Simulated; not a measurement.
# Stack of 1T-SiS2 under 2H-MoSe2, shifted by two thirds of the diagonal in a perpendicular field

What dipole does a perpendicular field induce in the stack of 1T-SiS2 under 2H-MoSe2, shifted by two thirds of the diagonal, and does the gap follow? A positive field points along +c.

Program: an electronic-structure code. Level of theory: plane-wave DFT, PBE-D3(BJ), built-in PAW, in the first sound run; inputs show where later runs differ. Results are calculated unless marked as measured.

**1. The starting structure**

The cell holds 6 atoms: 2 S, 1 Si, 2 Se and 1 Mo. Its edges and angles: a = 3.310 Å, b = 3.310 Å, c = 26.370 Å, α = 90.0°, β = 90.0°, γ = 120.0°. Regions: layer 1: 1T-SiS2, 3 atoms (2 S and 1 Si); layer 2: 2H-MoSe2, 3 atoms (2 Se and 1 Mo). Vacuum lies along c.

**2. Relaxing the slab**

The starting cell is a guess, so the in-plane lattice and the atoms are relaxed first, with the slab cut off from its images along the normal. The program lengthens the vector along the normal by itself, so c and the volume that it reports differ from the typed ones.

input.yaml

```yaml
crystal:
  lattice:
    - [3.31, 0.0, 0.0]
    - [-1.655, 2.8665440865, 0.0]
    - [0.0, 0.0, 26.3699180556]
  atoms:
    - { symbol: S, position: [0.6666666667, 0.3333333333, 0.3412979889] }
    - { symbol: Si, position: [0.0, 0.0, 0.3752164557] }
    - { symbol: S, position: [0.3333333333, 0.6666666667, 0.4091349226] }
    - { symbol: Se, position: [0.0, 0.0, 0.5247970188] }
    - { symbol: Mo, position: [0.6666666667, 0.3333333333, 0.591749515] }
    - { symbol: Se, position: [0.0, 0.0, 0.6587020111] }
  periodic: [true, true, false]
kpoints:
  mp_grid: { grid: [12, 12, 1] }
hamiltonian:
  xc: pbe
  dispersion: d3bj
scf:
  occupations: { method: fermi_dirac, width: 0.05 }
  convergence: { dr2_threshold: 1.0e-09 }
relax:
  f_tol: 0.004
  max_steps: 90
  cell: {}
output:
  write_potential: true
  write_density: true
  volumetric_format: npy
```

The run is started by

```bash
> dft run input.yaml --threads 4 --pin off --max-ram 6144MiB --backend cpu --events-out ev --progress --plain --runs-dir out
```

Numbers of over 12 decimals in the logs are rounded to 6 here.

The program printed:

```text
Warning: crystal.periodic: the lattice vector that does not repeat stood 0.000° off the slab's normal, 26.370 Å along it as the deck builds it. The run solves the slab on a vector along the normal, 40.540 Å long, with every atom where it was (on the deck's vector they left 18.00 Å outside them, and the widest stretch free of ions among them is 3.05 Å). A fractional position that the run reports is one of the run's ce [...]
Warning: relax.cell: scf.convergence.dr2_threshold = 1e-9 eV is looser than the 1.77802069819e-10 eV advised for a relaxation that steers and ends on the stress (1e-10 eV for each atom of the cell: 6, times the square of relax.cell.stress_2d_tol = 0.05 N/m over 18.4 Å (the atoms' height at the walk's start and 5 Å past either face), 2.722e-2 GPa, over a crystal's default 0.05). What an SCF threshold leaves in a stress goes as its square root, and in the free energy as the threshold itself, and one threshold admits the most on a small cell: [figures from the program's tests cut] Set scf.convergence.dr2_threshold to 1.77802069819e-10 eV or tighter. [rest of the remark cut]
crystal.periodic: the lattice vector that does not repeat stood 0.000° off the slab's normal, 26.370 Å along it as the deck builds it. The run solves the slab on a vector along the normal, 40.540 Å long, with every atom where it was (on the deck's vector they left 18.00 Å outside them, and the widest stretch free of ions among them is 3.05 Å). A fractional position that the run reports is one of the run's cell, which [...]
Engine: dft, aarch64-unknown-linux-gnu
Pseudopotentials: kind: paw
Pseudopotential: S, paw, valence charge 6, recommended cutoff 420 eV (normal), S.paw
Pseudopotential: Si, paw, valence charge 4, recommended cutoff 420 eV (normal), Si.paw
Pseudopotential: Se, paw, valence charge 16, recommended cutoff 420 eV (normal), Se.paw
Pseudopotential: Mo, paw, valence charge 14, recommended cutoff 420 eV (normal), Mo.paw
Functional definition: PBE
  parameter kappa = 0.804
  parameter beta = 0.066725
  exchange = pbe_x(kappa = kappa, mu = beta*pi^2/3)
  correlation = pbe_c(beta = beta)
Crystal: 6 atoms, lattice volume = 384.653 Å³
Basis set: ecut = 420 eV, 7647 PW (Γ), exchange–correlation on 48×48×576 points (8 copies of the dense FFT grid, shifted against one another)
Bands: 38, of which v1, the nominal top of the filled ones, is band 31 counted from 1 (30 counted from 0)
Symmetry: 6 space group operations
Space group: P3m1 (ITA 156), of the structure as read, at distance tolerance 7.3e-5 Å
k-points: 19 of 144 (time reversal used)
Non-local potential: S, projectors of the file, l = 0: 2, l = 1: 2, l = 2: 2
Non-local potential: Si, projectors of the file, l = 0: 2, l = 1: 2, l = 2: 2
Non-local potential: Se, projectors of the file, l = 0: 2, l = 1: 2, l = 2: 3, l = 3: 1
Non-local potential: Mo, projectors of the file, l = 0: 3, l = 1: 2, l = 2: 2, l = 3: 1
PAW form: soft (Blöchl's): semilocal exchange-correlation on the pseudo side does not see the compensation charge
PAW one-centre angular grid: S, 110 points (default); XC on 64 Gauss nodes
PAW one-centre angular grid: Si, 110 points (default); XC on 64 Gauss nodes
PAW one-centre angular grid: Se, 590 points (default); XC on 64 Gauss nodes
PAW one-centre angular grid: Mo, 590 points (default); XC on 64 Gauss nodes
Initial density: superposition of atomic densities (neutral atoms: chi_scale 0, normalization atom), corrected by the library's trained network
Initial wavefunctions: pseudopotential atomic-orbital guess
Functional: x = pbe(κ = 0.804, μ = 0.219515), c = pbe(β = 0.066725)
SCF iter   1: F=—  HF=-18337.012158 eV  |F-HF|=—  |Δ(HF+E_count)|=         —  Δρ=2.93e-3  dr2=2.99e-1  ethr=1.77e-3  ⟨swp⟩=15.6  Hψ=5147  notcnv=0
preconditioner: auto → Resta (q_TF=auto, 2.013 Å⁻¹)  ε∞=2.5  [insulator: Δε(μ)=0.991 eV  Ē_g=9.113 eV  σ=0.050 eV  W_gap=1.00  n_scr=24 (ndim 8)  ℏωp=11.0 eV  f_vac=0.703  D(μ)=0.00/eV (n_scr^D=0)  ε∞_Penn≈2.5  vacuum switching on, ρ_ref=6.0e-3 e/Å³]
SCF iter   2: F=—  HF=-18337.039267 eV  |F-HF|=—  |Δ(HF+E_count)|=   2.71e-2  Δρ=4.12e-3  dr2=8.19e-1  ethr=4.83e-4  ⟨swp⟩=4.1  Hψ=1507  notcnv=0  defer=18  recentre
SCF iter   3: F=—  HF=-18336.987645 eV  |F-HF|=—  |Δ(HF+E_count)|=   5.16e-2  Δρ=1.88e-3  dr2=6.42e-2  ethr=4.83e-4  ⟨swp⟩=3.4  Hψ=1173  notcnv=0  defer=25
SCF iter   4: F=—  HF=-18336.981417 eV  |F-HF|=—  |Δ(HF+E_count)|=   6.23e-3  Δρ=6.93e-4  dr2=2.43e-3  ethr=1.04e-4  ⟨swp⟩=2.7  Hψ=1150  notcnv=0  defer=26
SCF iter   5: F=—  HF=-18336.981989 eV  |F-HF|=—  |Δ(HF+E_count)|=   5.72e-4  Δρ=3.28e-4  dr2=2.71e-4  ethr=3.92e-6  ⟨swp⟩=3.3  Hψ=1578  notcnv=0  defer=20
SCF iter   6: F=—  HF=-18336.982163 eV  |F-HF|=—  |Δ(HF+E_count)|=   1.74e-4  Δρ=1.06e-4  dr2=9.96e-5  ethr=4.38e-7  ⟨swp⟩=3.4  Hψ=1580  notcnv=0  defer=20
SCF iter   7: F=—  HF=-18336.982141 eV  |F-HF|=—  |Δ(HF+E_count)|=   2.29e-5  Δρ=6.71e-5  dr2=6.06e-5  ethr=1.61e-7  ⟨swp⟩=2.8  Hψ=1087  notcnv=0  defer=20
SCF iter   8: F=—  HF=-18336.982137 eV  |F-HF|=—  |Δ(HF+E_count)|=   3.17e-6  Δρ=3.40e-5  dr2=1.18e-5  ethr=9.78e-8  ⟨swp⟩=2.8  Hψ=1021  notcnv=0  defer=20
SCF iter   9: F=—  HF=-18336.982140 eV  |F-HF|=—  |Δ(HF+E_count)|=   2.86e-6  Δρ=1.05e-5  dr2=7.47e-7  ethr=1.90e-8  ⟨swp⟩=2.5  Hψ=1132  notcnv=0  defer=20
SCF iter  10: F=—  HF=-18336.982174 eV  |F-HF|=—  |Δ(HF+E_count)|=   3.40e-5  Δρ=2.77e-6  dr2=9.66e-8  ethr=1.20e-9  ⟨swp⟩=3.5  Hψ=1535  notcnv=0  defer=20
SCF iter  11: F=—  HF=-18336.982174 eV  |F-HF|=—  |Δ(HF+E_count)|=   3.35e-8  Δρ=1.15e-6  dr2=6.44e-9  ethr=1.56e-10  ⟨swp⟩=2.9  Hψ=1151  notcnv=0  defer=20
SCF iter  12: F=—  HF=-18336.982174 eV  |F-HF|=—  |Δ(HF+E_count)|=   1.26e-9  Δρ=4.90e-7  dr2=6.92e-9  ethr=1.04e-11  ⟨swp⟩=3.2  Hψ=1526  notcnv=0  defer=20
SCF iter  13: F=-18336.982174 eV  HF=-18336.982174 eV  |F-HF|=4.40e-10  |Δ(HF+E_count)|=  5.49e-10  Δρ=1.87e-7  dr2=5.69e-10  ethr=1.61e-12  ⟨swp⟩=11.2  Hψ=6061  notcnv=0
SCF 1 converged in 13 iterations: F = -18336.982174 eV  dr2 = 5.69e-10
  greatest PAW one-centre occupation: 1.000 electrons in one spin orbital (limit 2), on the Se atom at site 3 (counted from 0), in its partial waves of l = 2
relax step   1: F+E_penalty+E_count = -18336.98217433 eV  Δ(F+E_penalty+E_count) = +0.000e0 eV  max|allowed force component| = 6.120e0 eV/Å  Δτ_max = 0.0000 Å  P = +16.728 N/m  Ω = 384.653 Å³  fix = [c, alpha, beta]  reactions: c +0.000 N/m  (13 SCF iters, accepted)
Crystal: 6 atoms, lattice volume = 387.271 Å³
[...]
SCF iter  11: F=-18339.785127 eV  HF=-18339.785127 eV  |F-HF|=2.47e-10  |Δ(HF+E_count)|=   1.67e-8  Δρ=3.30e-7  dr2=6.11e-10  ethr=1.61e-12  ⟨swp⟩=10.8  Hψ=6528  notcnv=0
SCF 3 converged in 11 iterations: F = -18339.785127 eV  dr2 = 6.11e-10
  Residual-converged pass: ⟨swp⟩=1.2  Hψ=806  notcnv=0  max |occ|·‖R‖ = 7.1e-9 eV (tolerance 1.0e-8 eV)  dr2=6.11e-10  dr2_onsite=3.00e-11  max |Δocc| = 9.0e-12
relax step   3: F+E_penalty+E_count = -18339.78512713 eV  Δ(F+E_penalty+E_count) = -7.370e-1 eV  max|allowed force component| = 5.324e-1 eV/Å  Δτ_max = 0.1945 Å  P = +0.462 N/m  Ω = 380.001 Å³  energy of the carried Pulay correction = +1.670e-4 eV  fix = [c, alpha, beta]  reactions: c +0.000 N/m  (11 SCF iters, accepted)
[...]
relax step   4: F+E_penalty+E_count = -18339.81767291 eV  Δ(F+E_penalty+E_count) = -3.255e-2 eV  max|allowed force component| = 6.109e-1 eV/Å  Δτ_max = 0.1781 Å  P = -0.327 N/m  Ω = 377.230 Å³  energy of the carried Pulay correction = +2.674e-4 eV  fix = [c, alpha, beta]  reactions: c -0.000 N/m  (13 SCF iters, accepted)
[...]
relax step   5: F+E_penalty+E_count = -18339.84058716 eV  Δ(F+E_penalty+E_count) = -2.291e-2 eV  max|allowed force component| = 2.296e-1 eV/Å  Δτ_max = 0.1937 Å  P = -0.633 N/m  Ω = 379.812 Å³  energy of the carried Pulay correction = +1.738e-4 eV  fix = [c, alpha, beta]  reactions: c -0.000 N/m  (13 SCF iters, accepted)
[...]
relax step   6: F+E_penalty+E_count = -18339.84727171 eV  Δ(F+E_penalty+E_count) = -6.685e-3 eV  max|allowed force component| = 4.384e-2 eV/Å  Δτ_max = 0.0598 Å  P = -0.478 N/m  Ω = 378.565 Å³  energy of the carried Pulay correction = +2.189e-4 eV  fix = [c, alpha, beta]  reactions: c -0.000 N/m  (11 SCF iters, accepted)
[...]
relax step   7: F+E_penalty+E_count = -18339.84812158 eV  Δ(F+E_penalty+E_count) = -8.499e-4 eV  max|allowed force component| = 2.931e-2 eV/Å  Δτ_max = 0.0106 Å  P = -0.162 N/m  Ω = 377.369 Å³  energy of the carried Pulay correction = +2.623e-4 eV  fix = [c, alpha, beta]  reactions: c -0.000 N/m  (9 SCF iters, accepted)
[...]
relax step   8: F+E_penalty+E_count = -18339.84823637 eV  Δ(F+E_penalty+E_count) = -1.148e-4 eV  max|allowed force component| = 1.022e-3 eV/Å  Δτ_max = 0.0051 Å  P = -0.014 N/m  Ω = 376.998 Å³  energy of the carried Pulay correction = +2.758e-4 eV  fix = [c, alpha, beta]  reactions: c -0.000 N/m  (10 SCF iters, accepted)
Initial wavefunctions: pseudopotential atomic-orbital guess (no wavefunctions were taken with the density)
iter 1 solved again at ethr=4.06e-7 eV; its pass at ethr=3.10e-3 eV (dr2=2.52e-4 eV) is discarded
SCF iter   1: F=—  HF=-18339.848021 eV  |F-HF|=—  |Δ(HF+E_count)|=         —  Δρ=1.12e-5  dr2=8.02e-8  ethr=4.06e-7  ⟨swp⟩=5.8  Hψ=8336  notcnv=0
eigensolver tolerance schedule: the retry pair's looser diagonalisation over-reported the residual by 3136.42 of it (diagonalisation noise at 0.70 of the residual, at the tolerance the schedule requests for it); recorded, not acted on — ethr = c·dr2/N_el stays at c = 1.0e-1
preconditioner: auto → LDOS  [insulator: Δε(μ)=0.196 eV  Ē_g=8.993 eV  σ=0.050 eV  W_gap=0.75  n_scr=26 (ndim 8)  ℏωp=11.2 eV  f_vac=0.685  D(μ)=0.18/eV (n_scr^D=2)  ε∞_Penn≈2.5  β→1.0]
SCF iter   2: F=—  HF=-18339.847995 eV  |F-HF|=—  |Δ(HF+E_count)|=   2.58e-5  Δρ=3.12e-6  dr2=1.25e-7  ethr=1.29e-10  ⟨swp⟩=5.7  Hψ=2576  notcnv=0
SCF iter   3: F=—  HF=-18339.847995 eV  |F-HF|=—  |Δ(HF+E_count)|=   2.61e-8  Δρ=2.91e-6  dr2=1.09e-7  ethr=1.29e-10  ⟨swp⟩=2.9  Hψ=1454  notcnv=0
SCF iter   4: F=—  HF=-18339.847995 eV  |F-HF|=—  |Δ(HF+E_count)|=   1.18e-8  Δρ=7.96e-7  dr2=5.21e-9  ethr=1.29e-10  ⟨swp⟩=2.9  Hψ=1121  notcnv=0
SCF iter   5: F=—  HF=-18339.847995 eV  |F-HF|=—  |Δ(HF+E_count)|=  6.91e-10  Δρ=3.47e-7  dr2=1.97e-9  ethr=8.41e-12  ⟨swp⟩=3.3  Hψ=1289  notcnv=0
SCF iter   6: F=-18339.847995 eV  HF=-18339.847995 eV  |F-HF|=2.91e-11  |Δ(HF+E_count)|=  4.37e-11  Δρ=1.71e-7  dr2=1.94e-10  ethr=1.61e-12  ⟨swp⟩=15.2  Hψ=5779  notcnv=0
SCF 9 converged in 6 iterations: F = -18339.847995 eV  dr2 = 1.94e-10
relax step   9: F+E_penalty+E_count = -18339.84799492 eV  Δ(F+E_penalty+E_count) = +2.415e-4 eV  max|allowed force component| = 9.973e-4 eV/Å  Δτ_max = 0.0000 Å  P = -0.017 N/m  Ω = 376.998 Å³  fix = [c, alpha, beta]  reactions: c -0.000 N/m  stress off target by 1.72e-2 N/m on what of the cell is left free  SCF on the basis re-selected at this cell (its energy is not comparable with the rows above)  (6 SCF iters)
basis re-selected at this cell: Δ(F+E_penalty+E_count) = +2.415e-4 eV, ΔP = -0.003 N/m vs the last step (what re-selecting the basis moved, of the pressure what is left beyond the Pulay correction that the steps carried, after the strain that the cell walked since its last selection, with what the two solves' SCF thresholds leave and, on support functions, any second-order correction that the steps lacked; it is no m [...]
SCF converged after 6 iterations
Free energy (F): -18339.847995 eV
Harris-Foulkes:  -18339.847995 eV  (|F-HF|=2.91e-11)
Internal energy: -18339.846208 eV  (E = F + TS)
E sigma→0 (E₀):  -18339.847101 eV
Entropy (-TS):   -0.001787 eV (-0.298 meV/atom)
Fermi energy:    -5.159906 eV
--- Per-component energies (eV) ---
  E_band       = -1802.259140
  E_kinetic    = 939.734647
  E_local      = -258017.584364  (includes V_loc(G=0)·N_el)
  E_nonlocal   = -967.414536
  E_hartree    = 128306.499266
  E_xc         = -644.329699
  E_vxc        = -651.223121  (∫ρ·V_xc dr)
  E_paw        = -8737.345961  (= ΣΔE_a)
  E_vpaw       = 281.231749  (= ΣTr[D̂ρ^β])
  E_aug_tail   = -0.001132  (compensation charges beyond the density's cutoff)
  E_ewald      = 120782.700267
  E_disp       = -2.104697  (pairwise vdW)
  E_smearing   = -0.001787  (= −TS)
  E_closure    = 0.000000  (closes the sum)
  Σ components = -18339.847995   (vs F -18339.847995, Δ=0.00e0)
--- Forces (eV/Å), atoms counted from 1 ---
  atom   1  S      0.00000000     0.00000000     0.00093360
  atom   2  Si     0.00000000     0.00000000    -0.00072568
  atom   3  S     -0.00000000     0.00000000    -0.00099719
  atom   4  Se     0.00000000     0.00000000     0.00056292
  atom   5  Mo     0.00000000     0.00000000    -0.00009984
  atom   6  Se     0.00000000     0.00000000     0.00032709
  max |Σ_I F_I| component: 9.10e-7 eV/Å
--- 2D stress c σ (N/m, compression-positive) ---
       -0.017245       0.000000      -0.000000
        0.000000      -0.017245      -0.000000
       -0.000000      -0.000000      -0.000000
  P = ½ c Tr σ = -0.0172 N/m
--- Band table (eV; the first three rows and the last of 19) ---
  k-point 0: bands = [... 27 lower, -6.8061, -6.3590, -6.3590, -5.5089, -2.3504, -2.3323, -2.3323, -2.1068, ... 3 higher]
  k-point 1: bands = [... 27 lower, -6.5276, -6.4985, -6.1817, -5.5373, -2.6117, -2.5376, -2.2565, -2.1874, ... 3 higher]
  k-point 2: bands = [... 27 lower, -6.9011, -6.4645, -6.2101, -5.7240, -3.1590, -2.8668, -2.7348, -2.6055, ... 3 higher]
  k-point 18: bands = [... 27 lower, -7.5833, -7.5314, -7.4964, -5.2536, -3.6923, -3.3250, -2.7221, -2.0945, ... 3 higher]
  the weakly bound empty levels are not read free of the cell's end (no_gap_told)
--- Relaxed structure (8 steps of the walk, 8 accepted, 1 SCFs on fresh bases) ---
  F+E_penalty+E_count = -18339.84799492 eV   max|allowed force component| = 9.973e-4 eV/Å   (the final SCF, on the basis selected at the relaxed cell)
  cell:  # Å, volume = 376.9982 Å³
    - [3.276901, -1.224901001536995e-18, 0]
    - [-1.638451, 2.837880, 0]
    - [0, 0, 40.539836]
  atoms:
    - { symbol: S, position: [0.666667, 0.333333, 0.206090] }
    - { symbol: Si, position: [3.780092679424057e-18, -1.0793834961276647e-17, 0.238695] }
    - { symbol: S, position: [0.333333, 0.666667, 0.271290] }
    - { symbol: Se, position: [3.0033907619526155e-17, -1.079383496127445e-17, 0.348968] }
    - { symbol: Mo, position: [0.666667, 0.333333, 0.390264] }
    - { symbol: Se, position: [2.106537596627912e-17, -1.0793834961274453e-17, 0.431637] }
```

Run time: 2.4 min. Hardware: 4 threads of Arm Neoverse N1, shared host; peak memory 0.85 GiB; 9.3 min of CPU time.

Relaxation path:

```csv
step,energy less that of the first step (eV),largest force component (eV/Å),volume (Å³)
1,0.0000,6.1196,384.65
2,-2.0660,3.3549,387.27
3,-2.8030,0.5324,380.00
4,-2.8355,0.6109,377.23
5,-2.8584,0.2296,379.81
6,-2.8651,0.0438,378.57
7,-2.8659,0.0293,377.37
8,-2.8661,0.0010,377.00
9*,-2.8658,0.0010,377.00
```

Relaxation steps marked * repeat the geometry before them on a plane-wave basis chosen anew for their cell, so energy and pressure can jump there.

Forces are held to the 6 operations that the run works with; a distortion that breaks them can't arise in this run.

```csv
cell as run,before,after,change
a (Å),3.310,3.277,-1.0 %
b (Å),3.310,3.277,-1.0 %
```

The atoms that moved most (Å, along periodic axes as changes of fractional coordinates times the final cell, across vacuum about the mean position):

```csv
atom,dx,dy,dz,length
S1,0.000,0.000,-0.645,0.645
Se4,0.000,0.000,0.308,0.308
Si2,0.000,0.000,-0.218,0.218
Mo5,0.000,0.000,0.217,0.217
S3,0.000,0.000,0.209,0.209
Se6,0.000,0.000,0.129,0.129
```

The relaxed structure:

```xyz
6
Lattice="3.2769 0.0000 0.0000 -1.6385 2.8379 0.0000 0.0000 0.0000 40.5398" Properties=species:S:1:pos:R:3
S     1.6385    0.9460    8.3549
Si    0.0000    0.0000    9.6767
S     0.0000    1.8919   10.9981
Se    0.0000    0.0000   14.1471
Mo    1.6385    0.9460   15.8213
Se    0.0000    0.0000   17.4985
```

Numbers from this step:

```yaml
energy_at_zero_smearing: -18339.8471 eV
```

The lattice constant a goes from 3.310 to 3.277 Å.

(Continued in part 2 of 3.)

[Logs are printed without paths, hosts, clocks, repeated set-up lines and the standing remarks that a program may print on its own settings, such as how far it seeks lower states.]

[Hosts, paths, dates, database ids (printed as entryN), source tags and the programs' standing remarks are cut or masked in the printed files.]

[Maps of the electrostatic potential energy from the program leave out the sawtooth potential of an applied field or a dipole correction, so their vacuum need not be flat; planar profiles and work functions include it.]
